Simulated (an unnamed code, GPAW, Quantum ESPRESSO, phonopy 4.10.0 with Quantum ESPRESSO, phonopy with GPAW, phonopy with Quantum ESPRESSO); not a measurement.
# Ca3W (Fm-3m): modes at Γ in several programs

Is this structure of Ca3W (Fm-3m) stable at the zone centre, and do the programs agree?

Method: DFT PBE, scalar-relativistic, plane waves, JTH PAW pseudopotentials (first level), in Quantum ESPRESSO 7.5.

The structure was built from a prototype and need not be the compound's stable phase.

## 1. The starting structure

The structure is cubic, space group Fm-3m (No. 225). The conventional cell has a = 8.166 Å, b = 8.166 Å, c = 8.166 Å, α = 90.00°, β = 90.00°, γ = 90.00°. Nearest to W lie 8 Ca at 3.54 Å. Nearest to Ca lie 8 Ca at 3.54 Å. Nearest to Ca lie 4 W at 3.54 Å and 4 Ca at 3.54 Å. Farther neighbours are not listed.

## 2. A probe with smearing

A cheap run with smearing and empty bands tells whether the crystal has a gap, which sets the smearing width and the k meshes later on.

This step: DFT PBE, scalar-relativistic, plane waves, PAW (unnamed code).

Contents of input.yaml:

```yaml
crystal:
  lattice:
    - [-4.08293522, 0.0, 4.08293522]
    - [0.0, 4.08293522, 4.08293522]
    - [-4.08293522, 4.08293522, 0.0]
  atoms:
    - { symbol: W, position: [0.0, 0.0, 0.0] }
    - { symbol: Ca, position: [0.5, 0.5, 0.5] }
    - { symbol: Ca, position: [0.75, 0.75, 0.75] }
    - { symbol: Ca, position: [0.25, 0.25, 0.25] }
kpoints:
  mp_grid: { grid: [4, 4, 4] }
hamiltonian:
  xc: pbe
scf:
  occupations: { method: gaussian, width: 0.1 }
output:
  forces: true
  stress: true
  eigenvalues: true
```

Run with:

```sh
$ dft run input.yaml --threads 2 --pin off --max-ram 5120MiB --backend cpu --events-out ev --progress --plain --runs-dir out
```

Numbers of over 12 decimals in the logs are rounded to 6 here.

What it wrote:

```text
Engine: dft, aarch64-unknown-linux-gnu
Pseudopotentials: kind: paw
Pseudopotential: W, paw, valence charge 14, recommended cutoff 420 eV (normal), W.paw
Pseudopotential: Ca, paw, valence charge 10, recommended cutoff 420 eV (normal), Ca.paw
Functional definition: PBE
  parameter kappa = 0.804
  parameter beta = 0.066725
  exchange = pbe_x(kappa = kappa, mu = beta*pi^2/3)
  correlation = pbe_c(beta = beta)
Crystal: 4 atoms, lattice volume = 136.128 Å³
Basis set: ecut = 420 eV, 2685 PW (Γ), exchange–correlation on 80×80×80 points (8 copies of the dense FFT grid, shifted against one another)
Bands: 27, of which v1, the nominal top of the filled ones, is band 22 counted from 1 (21 counted from 0)
Symmetry: 48 space group operations
Space group: Fm-3m (ITA 225), of the structure as read, at distance tolerance 5.1e-5 Å
k-points: 8 of 64
Non-local potential: W, projectors of the file, l = 0: 3, l = 1: 2, l = 2: 2, l = 3: 1
[...]
Σ components = -15831.106816   (vs F -15831.106816, Δ=0.00e0)
--- Forces (eV/Å), atoms counted from 1 ---
  atom   1  W      0.00000000     0.00000000     0.00000000
  atom   2  Ca    -0.00000000    -0.00000000    -0.00000000
  atom   3  Ca    -0.00000000     0.00000000    -0.00000000
  atom   4  Ca     0.00000000     0.00000000     0.00000000
  max |Σ_I F_I| component: 2.78e-17 eV/Å
--- Stress (GPa, compression-positive) ---
       -4.892541       0.000000      -0.000000
        0.000000      -4.892541      -0.000000
       -0.000000      -0.000000      -4.892541
  P = ⅓ Tr σ = -4.8925 GPa (-48.925 kbar)
--- Band table (eV; the first three rows and the last of 8) ---
  k-point 0: bands = [... 18 lower, 6.1470, 6.4014, 6.4014, 6.4014, 7.5146, 7.5146, 7.5146, 8.9685, ... 1 higher]
  k-point 1: bands = [... 18 lower, 6.2562, 6.2562, 6.5305, 6.5305, 6.5798, 7.4513, 7.4513, 8.7613, ... 1 higher]
  k-point 2: bands = [... 18 lower, 6.3332, 6.3332, 6.4899, 6.8323, 6.8323, 7.2454, 7.2454, 8.1434, ... 1 higher]
  k-point 7: bands = [... 18 lower, 5.4191, 5.4191, 6.6998, 6.9085, 7.0396, 7.0396, 7.3710, 8.4979, ... 1 higher]
[key lines of the parts left out:]
SCF converged after 8 iterations
Free energy (F): -15831.106816 eV
Fermi energy:    6.832885 eV
```

Wall time 1.1 s (2 threads of Arm Neoverse V1, shared host); peak memory 0.36 GiB.

Worked out from the results:

```
pressure          : -4.893 GPa
volume per atom   : 34.03 Å³
gap on the k-mesh : 0 eV
```

No gap opens on this mesh, so smearing is kept; the start stands at -4.9 GPa.

## 3. Relaxing the cell, Quantum ESPRESSO PBE

A level has its own equilibrium cell, which is sought here; levels that aren't relaxed below take the first one's cell. Plane waves with JTH PAW potentials: the basis doesn't move with the atoms and converges with the cutoff.

This step: DFT PBE, scalar-relativistic, plane waves, JTH PAW pseudopotentials (Quantum ESPRESSO 7.5).

Contents of relax.py:

```python
import os
import numpy as np
from ase.io import read, write
from ase.calculators.espresso import Espresso, EspressoProfile
from ase.constraints import FixSymmetry
from ase.optimize import BFGS
from ase.filters import FrechetCellFilter

def calculator(label):
    return Espresso(profile=EspressoProfile(command='mpirun -n 2 pw.x -nk 2', pseudo_dir=os.path.abspath('pseudo')), directory=label,
                    pseudopotentials={'W': 'W.upf', 'Ca': 'Ca.upf'}, kpts=(8, 8, 8),
                    input_data=dict(ecutwfc=40.0, ecutrho=200.0, occupations='smearing', smearing='fd', degauss=0.00735, conv_thr=1e-10,
                                    mixing_beta=0.7, electron_maxstep=200, tprnfor=True, tstress=True))

atoms = read('POSCAR')
atoms.set_constraint(FixSymmetry(atoms, symprec=1e-3))
atoms.calc = calculator('relax')
opt = BFGS(FrechetCellFilter(atoms), trajectory='relax.traj')
if not opt.run(fmax=0.002, steps=80):
    raise RuntimeError('relaxation not converged')
print('cell', atoms.cell.cellpar().round(4), 'volume per atom', round(atoms.get_volume() / len(atoms), 4))
```

Contents of POSCAR:

```
W  Ca
 1.0000000000000000
    -4.0829352200000004    0.0000000000000000    4.0829352200000004
     0.0000000000000000    4.0829352200000004    4.0829352200000004
    -4.0829352200000004    4.0829352200000004    0.0000000000000000
 W   Ca 
   1   3
Direct
 -0.0000000000000000  0.0000000000000000 -0.0000000000000000
  0.5000000000000000  0.5000000000000000  0.5000000000000000
  0.7500000000000000  0.7500000000000000  0.7500000000000000
  0.2500000000000000  0.2500000000000000  0.2500000000000000
```

Run with:

```sh
$ python relax.py
```

What it wrote:

```text
[clock times left out]
Step          Energy          fmax
BFGS:    0   -15789.587411        1.057233
BFGS:    1   -15789.632601        1.003895
BFGS:    2   -15789.980433        0.187310
BFGS:    3   -15789.986649        0.030702
BFGS:    4   -15789.987648        0.000981
cell [ 5.4182  5.4182  5.4182 60.     60.     60.    ] volume per atom 28.1181
```

Relaxation path:

| step | energy less that of the first step (eV) | volume (Å³) |
| --- | --- | --- |
| 1 | 0.0000 | 136.13 |
| 2 | -0.0452 | 134.59 |
| 3 | -0.3930 | 115.85 |
| 4 | -0.3992 | 111.93 |
| 5 | -0.4002 | 112.47 |

| conventional cell, symmetrised | before | after | change |
| --- | --- | --- | --- |
| a (Å) | 8.166 | 7.662 | -6.2 % |
| b (Å) | 8.166 | 7.662 | -6.2 % |
| c (Å) | 8.166 | 7.662 | -6.2 % |
| volume (Å³/atom) | 34.03 | 28.12 | -17.4 % |

Final coordinates:

```
CELL_PARAMETERS angstrom
-3.83123 0.00000 3.83123
0.00000 3.83123 3.83123
-3.83123 3.83123 0.00000
ATOMIC_POSITIONS crystal
W 0.00000 0.00000 0.00000
Ca 0.50000 0.50000 0.50000
Ca 0.75000 0.75000 0.75000
Ca 0.25000 0.25000 0.25000
```

Numbers from this step:

| Quantity | Value |
| --- | --- |
| volume per atom | 28.12 Å³ |

The free energy falls by 100.1 meV an atom, and the optimiser's largest gradient, the cell's included, ends at 9.8e-4 eV/Å.

## 4. Forces on displaced atoms, Quantum ESPRESSO PBE (own cell)

At the zone centre all cells move alike, so single atoms of the unit cell are moved, by 0.02 Å along the few directions that symmetry leaves unlike.

Contents of forces.py:

```python
import os
import numpy as np
from ase.io import read, write
from ase.calculators.espresso import Espresso, EspressoProfile
from glob import glob

def calculator(label):
    return Espresso(profile=EspressoProfile(command='mpirun -n 2 pw.x -nk 2', pseudo_dir=os.path.abspath('pseudo')), directory=label,
                    pseudopotentials={'W': 'W.upf', 'Ca': 'Ca.upf'}, kpts=(8, 8, 8),
                    input_data=dict(ecutwfc=40.0, ecutrho=200.0, occupations='smearing', smearing='fd', degauss=0.00735, conv_thr=1e-10,
                                    mixing_beta=0.7, electron_maxstep=200, tprnfor=True, tstress=False))

forces = []
for name in sorted(glob('POSCAR-*')):
    atoms = read(name, format='vasp')
    atoms.calc = calculator(name.replace('POSCAR', 'disp'))
    forces.append(atoms.get_forces())
    print(name, 'energy', round(atoms.get_potential_energy(), 6), 'eV  largest force', round(float(abs(forces[-1]).max()), 5), 'eV/A', flush=True)
np.save('forces.npy', np.array(forces))
```

Contents of POSCAR:

```
W  Ca
 1.0000000000000000
    -3.8312318999999975    0.0000000000000000    3.8312318999999992
     0.0000000000000000    3.8312318999999992    3.8312318999999979
    -3.8312318999999975    3.8312319000000010    0.0000000000000000
 W   Ca 
   1   3
Direct
  0.0000000000000000  0.0000000000000000 -0.0000000000000000
  0.4999999999999999  0.5000000000000001  0.4999999999999999
  0.7500000000000001  0.7499999999999999  0.7500000000000000
  0.2499999999999999  0.2500000000000001  0.2499999999999999
```

Contents of displace.py:

```python
import phonopy
from phonopy.interface.calculator import read_crystal_structure, write_supercells_with_displacements

cell, info = read_crystal_structure('POSCAR', interface_mode='vasp')
ph = phonopy.Phonopy(cell, supercell_matrix=[1, 1, 1], primitive_matrix='P')
ph.generate_displacements(distance=0.02)
write_supercells_with_displacements('vasp', ph.supercell, ph.supercells_with_displacements)
ph.save('phonopy_disp.yaml')
print(len(ph.supercells_with_displacements), 'displaced supercells of', len(ph.supercell), 'atoms')
```

Run with:

```sh
$ python displace.py
$ python forces.py
```

What it wrote:

```text
POSCAR-001 energy -15789.987231 eV  largest force 0.02941 eV/A
POSCAR-002 energy -15789.987045 eV  largest force 0.04266 eV/A
POSCAR-003 energy -15789.986888 eV  largest force 0.05369 eV/A
```

The largest force components lie between 0.029 and 0.054 eV/Å.

## 5. From forces to phonons, Quantum ESPRESSO PBE (own cell)

Forces over shifts give the constants, symmetry fills in the rest, and the drift of the forces is removed so that the acoustic modes vanish at Γ.

Contents of phonons.py:

```python
import numpy as np
import phonopy

ph = phonopy.load('phonopy_disp.yaml', produce_fc=False, is_nac=False)
f = np.load('forces.npy')
ph.forces = f - f.mean(axis=1, keepdims=True)
ph.produce_force_constants()
ph.symmetrize_force_constants()
ph.run_qpoints([[0, 0, 0]])
print('THz', np.round(ph.qpoints.frequencies[0], 3))
ph.set_irreps([0, 0, 0], degeneracy_tolerance=0.05)
ph.show_irreps()
```

Run with:

```sh
$ python phonons.py
```

What it wrote:

```text
THz [-0.     0.     0.     2.246  2.246  2.246  5.177  5.177  5.177  5.969
  5.969  5.969]

-------------------------------
  Irreducible representations
-------------------------------
q-point: [0. 0. 0.]
Point group: m-3m
Point group at q-point: m-3m

Original rotation matrices:

     1         2         3         4         5         6
 --------  --------  --------  --------  --------  --------
  1  0  0  -1  0  0   1  1  1  -1 -1 -1   0  1  0   0 -1  0
  0  1  0   0 -1  0   0  0 -1   0  0  1   1  0  0  -1  0  0
  0  0  1   0  0 -1  -1  0  0   1  0  0  -1 -1 -1   1  1  1

     7         8         9        10        11        12
 --------  --------  --------  --------  --------  --------
  0  0 -1   0  0  1   0  0  1   0  0 -1  -1  0  0   1  0  0
  1  1  1  -1 -1 -1  -1 -1 -1   1  1  1   0 -1  0   0  1  0
  0 -1  0   0  1  0   1  0  0  -1  0  0   1  1  1  -1 -1 -1

    13        14        15        16        17        18
 --------  --------  --------  --------  --------  --------
 -1 -1 -1   1  1  1   0 -1  0   0  1  0   0  0  1   0  0 -1
  0  0  1   0  0 -1  -1  0  0   1  0  0   0  1  0   0 -1  0
  0  1  0   0 -1  0   0  0 -1   0  0  1  -1 -1 -1   1  1  1

    19        20        21        22        23        24
 --------  --------  --------  --------  --------  --------
 -1  0  0   1  0  0  -1 -1 -1   1  1  1   0 -1  0   0  1  0
  0  0 -1   0  0  1   1  0  0  -1  0  0   1  1  1  -1 -1 -1
  0 -1  0   0  1  0   0  0  1   0  0 -1  -1  0  0   1  0  0

    25        26        27        28        29        30
 --------  --------  --------  --------  --------  --------
  1  0  0  -1  0  0   1  1  1  -1 -1 -1   0  1  0   0 -1  0
 -1 -1 -1   1  1  1   0 -1  0   0  1  0   0  0  1   0  0 -1
  0  1  0   0 -1  0   0  0 -1   0  0  1   1  0  0  -1  0  0

    31        32        33        34        35        36
 --------  --------  --------  --------  --------  --------
  0  0 -1   0  0  1  -1 -1 -1   1  1  1   0 -1  0   0  1  0
[...]
37        38        39        40        41        42
 --------  --------  --------  --------  --------  --------
[...]
43        44        45        46        47        48
 --------  --------  --------  --------  --------  --------
[...]
Transformation matrix:

-0.500  0.000 -0.500
 0.000  0.500  0.500
 0.500  0.500  0.000

Rotation matrices after transformation matrix:

     E         i        C4        S4       C4^2       sgh
 --------  --------  --------  --------  --------  --------
[...]
C4        S4       C4^2       sgh       C2        sgd
 --------  --------  --------  --------  --------  --------
[...]
C4^2       sgh       C2        sgd       C3        S6
 --------  --------  --------  --------  --------  --------
[...]
C2        sgd       C3        S6        C4        S4
 --------  --------  --------  --------  --------  --------
[...]
C3        S6        C2        sgd       C3        S6
 --------  --------  --------  --------  --------  --------
[...]
C4        S4        C3        S6        C4        S4
 --------  --------  --------  --------  --------  --------
[...]
0  1  0   0 -1  0   0  0  1   0  0 -1   0  0  1   0  0 -1
  1  0  0  -1  0  0   1  0  0  -1  0  0   0 -1  0   0  1  0

    C3        S6        C2        sgd       C3        S6
 --------  --------  --------  --------  --------  --------
  0 -1  0   0  1  0  -1  0  0   1  0  0   0 -1  0   0  1  0
  0  0  1   0  0 -1   0  0  1   0  0 -1   0  0 -1   0  0  1
 -1  0  0   1  0  0   0  1  0   0 -1  0   1  0  0  -1  0  0

    C2        sgd       C3        S6        C4        S4
 --------  --------  --------  --------  --------  --------
 -1  0  0   1  0  0   0  1  0   0 -1  0   1  0  0  -1  0  0
  0  0 -1   0  0  1   0  0 -1   0  0  1   0  0 -1   0  0  1
  0 -1  0   0  1  0  -1  0  0   1  0  0   0  1  0   0 -1  0

Character table:

  1 (  -0.000): T1u
    ( 3,   0.0) ( 3, 180.0) ( 1,   0.0) ( 1, 180.0) ( 1, 180.0) ( 1,   0.0)
    ( 1,   0.0) ( 1, 180.0) ( 1, 180.0) ( 1,   0.0) ( 1, 180.0) ( 1,   0.0)
    ( 1, 180.0) ( 1,   0.0) ( 1, 180.0) ( 1,   0.0) ( 0,   0.0) ( 0,   0.0)
    ( 1, 180.0) ( 1,   0.0) ( 0,   0.0) ( 0,   0.0) ( 1,   0.0) ( 1, 180.0)
    ( 0,   0.0) ( 0,   0.0) ( 1, 180.0) ( 1,   0.0) ( 0,   0.0) ( 0,   0.0)
    ( 1,   0.0) ( 1, 180.0) ( 0,   0.0) ( 0,   0.0) ( 1,   0.0) ( 1, 180.0)
    ( 0,   0.0) ( 0,   0.0) ( 1, 180.0) ( 1,   0.0) ( 0,   0.0) ( 0,   0.0)
    ( 1, 180.0) ( 1,   0.0) ( 0,   0.0) ( 0,   0.0) ( 1,   0.0) ( 1, 180.0)

  4 (   2.246): T1u
    ( 3,   0.0) ( 3, 180.0) ( 1,   0.0) ( 1, 180.0) ( 1, 180.0) ( 1,   0.0)
    ( 1,   0.0) ( 1, 180.0) ( 1, 180.0) ( 1,   0.0) ( 1, 180.0) ( 1,   0.0)
    ( 1, 180.0) ( 1,   0.0) ( 1, 180.0) ( 1,   0.0) ( 0,   0.0) ( 0,   0.0)
    ( 1, 180.0) ( 1,   0.0) ( 0,   0.0) ( 0,   0.0) ( 1,   0.0) ( 1, 180.0)
    ( 0,   0.0) ( 0,   0.0) ( 1, 180.0) ( 1,   0.0) ( 0,   0.0) ( 0,   0.0)
    ( 1,   0.0) ( 1, 180.0) ( 0,   0.0) ( 0,   0.0) ( 1,   0.0) ( 1, 180.0)
    ( 0,   0.0) ( 0,   0.0) ( 1, 180.0) ( 1,   0.0) ( 0,   0.0) ( 0,   0.0)
    ( 1, 180.0) ( 1,   0.0) ( 0,   0.0) ( 0,   0.0) ( 1,   0.0) ( 1, 180.0)

  7 (   5.177): T2g
[...]
10 (   5.969): T1u
    ( 3,   0.0) ( 3, 180.0) ( 1,   0.0) ( 1, 180.0) ( 1, 180.0) ( 1,   0.0)
    ( 1,   0.0) ( 1, 180.0) ( 1, 180.0) ( 1,   0.0) ( 1, 180.0) ( 1,   0.0)
    ( 1, 180.0) ( 1,   0.0) ( 1, 180.0) ( 1,   0.0) ( 0,   0.0) ( 0,   0.0)
    ( 1, 180.0) ( 1,   0.0) ( 0,   0.0) ( 0,   0.0) ( 1,   0.0) ( 1, 180.0)
    ( 0,   0.0) ( 0,   0.0) ( 1, 180.0) ( 1,   0.0) ( 0,   0.0) ( 0,   0.0)
    ( 1,   0.0) ( 1, 180.0) ( 0,   0.0) ( 0,   0.0) ( 1,   0.0) ( 1, 180.0)
    ( 0,   0.0) ( 0,   0.0) ( 1, 180.0) ( 1,   0.0) ( 0,   0.0) ( 0,   0.0)
    ( 1, 180.0) ( 1,   0.0) ( 0,   0.0) ( 0,   0.0) ( 1,   0.0) ( 1, 180.0)
```

Worked out from the results:

| Quantity | Value |
| --- | --- |
| highest optical zone-centre mode (no LO-TO term) | 199.1 cm⁻¹ |
| lowest optical zone-centre mode | 74.93 cm⁻¹ |

No LO-TO term; unit eigenvectors of the mass-weighted matrix. The modes at Γ (shares of kinetic energy by element, %):

| mode | frequency (cm⁻¹) | symmetry | W % | Ca % |
| --- | --- | --- | --- | --- |
| 1 | 0.0 | T1u | 60 | 40 |
| 2 | 0.0 | T1u | 60 | 40 |
| 3 | 0.0 | T1u | 60 | 40 |
| 4 | 74.9 | T1u | 37 | 63 |
| 5 | 74.9 | T1u | 37 | 63 |
| 6 | 74.9 | T1u | 37 | 63 |
| 7 | 172.7 | T2g | 0 | 100 |
| 8 | 172.7 | T2g | 0 | 100 |
| 9 | 172.7 | T2g | 0 | 100 |
| 10 | 199.1 | T1u | 3 | 97 |
| 11 | 199.1 | T1u | 3 | 97 |
| 12 | 199.1 | T1u | 3 | 97 |

Displacements in mode 5 (74.9 cm⁻¹), the largest set to 1:
```
W1  -0.44  0.08 -0.01
Ca2  1.00 -0.17  0.02
Ca3  0.52 -0.09  0.01
Ca4  0.52 -0.09  0.01
```

Displacements in mode 8 (172.7 cm⁻¹), the largest set to 1:
```
W1   0.00  0.00  0.00
Ca2  0.00  0.00  0.00
Ca3  0.10 -0.33 -1.00
Ca4 -0.10  0.33  1.00
```

The lowest optical mode at Γ lies at 75 cm⁻¹.

## 6. The level's own cell, GPAW PBE

A level has its own equilibrium cell, which is sought here; levels that aren't relaxed below take the first one's cell. Plane waves don't move with the atoms and converge with the cutoff; the PAW setups add fixed atomic parts.

This step: DFT PBE, scalar-relativistic, plane waves, GPAW PAW setups (GPAW 26.7.0).

Contents of relax.py:

```python
import os
import numpy as np
from ase.io import read, write
from gpaw import GPAW, PW, FermiDirac
from ase.constraints import FixSymmetry
from ase.optimize import BFGS
from ase.filters import FrechetCellFilter

def calculator(label):
    return GPAW(mode=PW(600), xc='PBE', kpts={'size': (8, 8, 8), 'gamma': True}, occupations=FermiDirac(0.1),
                convergence={'forces': 1e-4, 'density': 1e-7}, maxiter=200, txt=label + '.txt')

atoms = read('POSCAR')
atoms.set_constraint(FixSymmetry(atoms, symprec=1e-3))
atoms.calc = calculator('relax')
opt = BFGS(FrechetCellFilter(atoms), trajectory='relax.traj')
if not opt.run(fmax=0.002, steps=80):
    raise RuntimeError('relaxation not converged')
print('cell', atoms.cell.cellpar().round(4), 'volume per atom', round(atoms.get_volume() / len(atoms), 4))
```

POSCAR is that of step 4.

Run with:

```sh
$ mpirun -n 2 gpaw python relax.py
```

What it wrote:

```text
[clock times left out]
Step          Energy          fmax
BFGS:    0      -13.857657        0.073546
BFGS:    1      -13.857900        0.068368
BFGS:    2      -13.859634        0.000588
cell [ 5.4384  5.4384  5.4384 60.     60.     60.    ] volume per atom 28.4345
cell [ 5.4384  5.4384  5.4384 60.     60.     60.    ] volume per atom 28.4345
```

Step by step:

| step | energy less that of the first step (eV) | volume (Å³) |
| --- | --- | --- |
| 1 | 0.0000 | 112.47 |
| 2 | -0.0002 | 112.56 |
| 3 | -0.0020 | 113.74 |

| conventional cell, symmetrised | before | after | change |
| --- | --- | --- | --- |
| a (Å) | 7.662 | 7.691 | +0.4 % |
| b (Å) | 7.662 | 7.691 | +0.4 % |
| c (Å) | 7.662 | 7.691 | +0.4 % |
| volume (Å³/atom) | 28.12 | 28.43 | +1.1 % |

The relaxed structure:

```cif
data_structure
_symmetry_space_group_name_H-M 'P 1'
_symmetry_Int_Tables_number 1
_cell_length_a 5.4384
_cell_length_b 5.4384
_cell_length_c 5.4384
_cell_angle_alpha 60.000
_cell_angle_beta 60.000
_cell_angle_gamma 60.000
_cell_volume 113.74
loop_
_atom_site_label
_atom_site_type_symbol
_atom_site_fract_x
_atom_site_fract_y
_atom_site_fract_z
_atom_site_occupancy
W1 W 0.00000 0.00000 0.00000 1
Ca2 Ca 0.50000 0.50000 0.50000 1
Ca3 Ca 0.75000 0.75000 0.75000 1
Ca4 Ca 0.25000 0.25000 0.25000 1
```

Worked out from the results:

* volume per atom: 28.43 Å³

Its volume is 1.1 % above that of the first level.

(Part 1 of 2 ends here.)

[Host names and launcher messages were left out of these logs when they were recorded.]

[Logs are printed without paths, hosts, clocks, repeated set-up lines and the standing remarks that a program may print on its own settings, such as how far it seeks lower states.]

[Hosts, paths, dates, database ids (printed as entryN), source tags and the programs' standing remarks are cut or masked in the printed files.]
